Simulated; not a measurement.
# Rb2NbF6 (started from the K2PtCl6 type) (Fm-3m): how robust is the cRPA U?, part 2 of 2

Aim: hold the target of a cRPA run on Rb2NbF6 (started from the K2PtCl6 type) (Fm-3m) and move one thing at a time.

Constrained RPA on LDA, plane waves, PAW.

So far. Step 3 (Changed: 2×2×2 mesh): On the Nb t2g shell, screening brings the on-site interaction from 12.4 eV down to U = 5.57 eV. Step 5 (Changed: accuracy low): On the Nb t2g shell, screening brings the on-site interaction from 12.3 eV down to U = 5.50 eV.

The structure was built from a prototype and need not be the compound's stable phase.

## 7. Changed: volume +6 %

This step: constrained RPA on LDA, plane waves, PAW.

The cell differs from the one that the last finished run ended in (a 5.925 → 6.041 Å, b 5.925 → 6.041 Å, c 5.925 → 6.041 Å).

File input.yaml:

```yaml
crystal:
  lattice:
    - [4.2718356255, 0.0, 4.2718356255]
    - [4.2718356255, 4.2718356255, 0.0]
    - [0.0, 4.2718356255, 4.2718356255]
  atoms:
    - { symbol: Rb, position: [0.25, 0.25, 0.25] }
    - { symbol: Rb, position: [0.75, 0.75, 0.75] }
    - { symbol: Nb, position: [0.0, 0.0, 0.0] }
    - { symbol: F, position: [0.2337295529, 0.2337295529, 0.7662704471] }
    - { symbol: F, position: [0.7662704471, 0.7662704471, 0.2337295529] }
    - { symbol: F, position: [0.2337295529, 0.7662704471, 0.2337295529] }
    - { symbol: F, position: [0.7662704471, 0.2337295529, 0.7662704471] }
    - { symbol: F, position: [0.7662704471, 0.2337295529, 0.2337295529] }
    - { symbol: F, position: [0.2337295529, 0.7662704471, 0.7662704471] }
kpoints:
  mp_grid: { grid: [8, 8, 8] }
hamiltonian:
  xc: lda
scf:
  occupations: { method: gaussian, width: 0.08 }
  n_extra_bands: 19
  max_iter: 150
  lower_state_search: "off"
output:
  crpa:
    kmesh: [4, 4, 4]
    target_bands: [v1, c2]
    projections: [{ species: Nb, l: d, shell: 4, orbitals: [dxz, dyz, dxy] }]
  local_orbitals:
    kmesh: [8, 8, 8]
    orbitals: [{ species: Nb, l: d, shell: 4, orbitals: [dxz, dyz, dxy] }]
    window: { bands: [v1, c2] }
    seedname: lo
```

Launch:

```console
> dft run input.yaml --threads 8 --pin off --max-ram 14745MiB --backend cpu --events-out ev --progress --plain --runs-dir out
```

Numbers of over 12 decimals in the logs are rounded to 6 here.

Output:

```text
[...]
Crystal: 9 atoms, lattice volume = 155.910 Å³
Basis set: ecut = 420 eV, 3071 PW (Γ)
Bands: 56, of which v1, the nominal top of the filled ones, is band 37 counted from 1 (36 counted from 0)
Symmetry: 48 space group operations
[...]
k-points: 29 of 512
[...]
k-point 28: bands = [... 33 lower, 0.7164, 0.9069, 0.9069, 6.9766, 6.9766, 7.0528, 10.1246, 10.7122, ... 15 higher]
[...]
χ-basis size per q: N_G = 537..588
[...]
Site 2, 4D, 3 of 5 d orbitals (Wannier functions 1, 2, 3; wannier90's mr 2, 3, 5):
      screened: U = 5.5819 eV, U' = 4.8608 eV, J = 0.3398 eV
      screened, to within: U = 2.3e-2 eV, U' = 2.3e-2 eV, J = 7.3e-4 eV
      bare: V = 12.3671 eV, V' = 11.3643 eV, J = 0.4614 eV
[...]
[key lines of the parts left out:]
SCF converged after 9 iterations
Free energy (F): -15556.243509 eV
Fermi energy:    6.900538 eV
```

Elapsed: 47 s, on 8 threads of Arm Neoverse V2, shared host; peak memory 1.3 GiB.

This step gave:

| Quantity | Value |
| --- | --- |
| U | 5.582 eV |
| U prime (inter-orbital) | 4.861 eV |
| J | 0.3398 eV |
| bare V | 12.37 eV |
| bare J | 0.4614 eV |
| stated bound on U | 0.02236 eV |
| U over bare V | 0.4514 |
| electrons in the window | 1.0000 |
| head of the constrained inverse dielectric matrix | 0.4534 |
| least eigenvalue of the projection's overlap | 0.7437 |
| target functions | 3 |
| bands in the sums | 78 |
| r.m.s. miss of the model bands | 2.99e-5 eV |
| width of the target bands | 0.1774 eV |
| weight of the projected orbitals in the window | 0.7602 |

On the Nb t2g shell, screening brings the on-site interaction from 12.4 eV down to U = 5.58 eV.

## 8. Changed: volume +3 %

The cell differs from the one that the last finished run ended in (a 6.041 → 5.984 Å, b 6.041 → 5.984 Å, c 6.041 → 5.984 Å).

Edit input.yaml of step 7 so:

```diff
@@ -2,5 +2,5 @@
   lattice:
-    - [4.2718356255, 0.0, 4.2718356255]
-    - [4.2718356255, 4.2718356255, 0.0]
-    - [0.0, 4.2718356255, 4.2718356255]
+    - [4.2311490045, 0.0, 4.2311490045]
+    - [4.2311490045, 4.2311490045, 0.0]
+    - [0.0, 4.2311490045, 4.2311490045]
   atoms:
```

Output:

```text
[...]
Crystal: 9 atoms, lattice volume = 151.497 Å³
Basis set: ecut = 420 eV, 2891 PW (Γ)
Bands: 56, of which v1, the nominal top of the filled ones, is band 37 counted from 1 (36 counted from 0)
Symmetry: 48 space group operations
[...]
k-points: 29 of 512
[...]
k-point 28: bands = [... 33 lower, 0.9520, 1.1532, 1.1532, 7.4172, 7.4172, 7.5010, 10.6549, 11.3227, ... 15 higher]
[...]
χ-basis size per q: N_G = 524..560
[...]
Site 2, 4D, 3 of 5 d orbitals (Wannier functions 1, 2, 3; wannier90's mr 2, 3, 5):
      screened: U = 5.5658 eV, U' = 4.8484 eV, J = 0.3389 eV
      screened, to within: U = 2.2e-2 eV, U' = 2.2e-2 eV, J = 7.3e-4 eV
      bare: V = 12.3488 eV, V' = 11.3489 eV, J = 0.4600 eV
[...]
[key lines of the parts left out:]
SCF converged after 9 iterations
Free energy (F): -15556.336138 eV
Fermi energy:    7.337817 eV
```

It took 45 s on 8 threads; peak memory 1.3 GiB.

Numbers from this step:

* U: 5.566 eV
* U prime (inter-orbital): 4.848 eV
* J: 0.3389 eV
* bare V: 12.35 eV
* bare J: 0.4600 eV
* stated bound on U: 0.02195 eV
* U over bare V: 0.4507
* electrons in the window: 1.0000
* head of the constrained inverse dielectric matrix: 0.4491
* least eigenvalue of the projection's overlap: 0.7400
* target functions: 3
* bands in the sums: 78
* r.m.s. miss of the model bands: 2.99e-5 eV
* width of the target bands: 0.1951 eV
* weight of the projected orbitals in the window: 0.7566

On the Nb t2g shell, screening brings the on-site interaction from 12.3 eV down to U = 5.57 eV.

## 9. Side by side

Times are wall times on 8 threads of Arm Neoverse V2, shared host. The host was busy with other work, so they are no guide to cost.

| run | bare V (eV) | U (eV) | J (eV) | bound on U (eV) | width (eV) | time |
| --- | --- | --- | --- | --- | --- | --- |
| target window | 12.33 | 5.546 | 0.338 | 0.0215 | 0.22 | 47 s |
| 2×2×2 mesh | 12.40 | 5.568 | 0.338 | 0.0205 | 0.22 | 7.9 s |
| accuracy low | 12.33 | 5.504 | 0.336 | 0.1571 | 0.22 | 25 s |
| volume +6 % | 12.37 | 5.582 | 0.340 | 0.0224 | 0.18 | 47 s |
| volume +3 % | 12.35 | 5.566 | 0.339 | 0.0219 | 0.20 | 45 s |

## 10. What came out

| Quantity | Value |
| --- | --- |
| target window | U 5.55 eV, J 0.34 eV |
| 2×2×2 mesh | U 5.57 eV, J 0.34 eV |
| accuracy low | U 5.50 eV, J 0.34 eV |
| volume +6 % | U 5.58 eV, J 0.34 eV |
| volume +3 % | U 5.57 eV, J 0.34 eV |

In words: 2×2×2 mesh moves U by +0.02 eV (within the solver's bounds, for the mean over orbitals) at 0.17 times the time. Accuracy low moves U by −0.04 eV (within the solver's bounds, for the mean over orbitals). Volume +6 % moves U by +0.04 eV (within the solver's bounds, for the mean over orbitals). Volume +3 % moves U by +0.02 eV (within the solver's bounds, for the mean over orbitals). The printed bound covers the solver alone, not the mesh, and no denser mesh than the base was run. The parent state is non-magnetic and the interaction static (zero frequency); U depends on the window and the orbitals, so it belongs to this model alone.

[Paths, hosts, dates, memory and timing lines, banners, echoed tables and standing remarks are left out of the program output.]

[Logs are printed without paths, hosts, clocks, repeated set-up lines and the standing remarks that a program may print on its own settings, such as how far it seeks lower states.]

[Runs of the session that timed out or met a known fault of the program may be left out.]

[Hosts, paths, dates, database ids (printed as entryN), source tags and the programs' standing remarks are cut or masked in the printed files.]
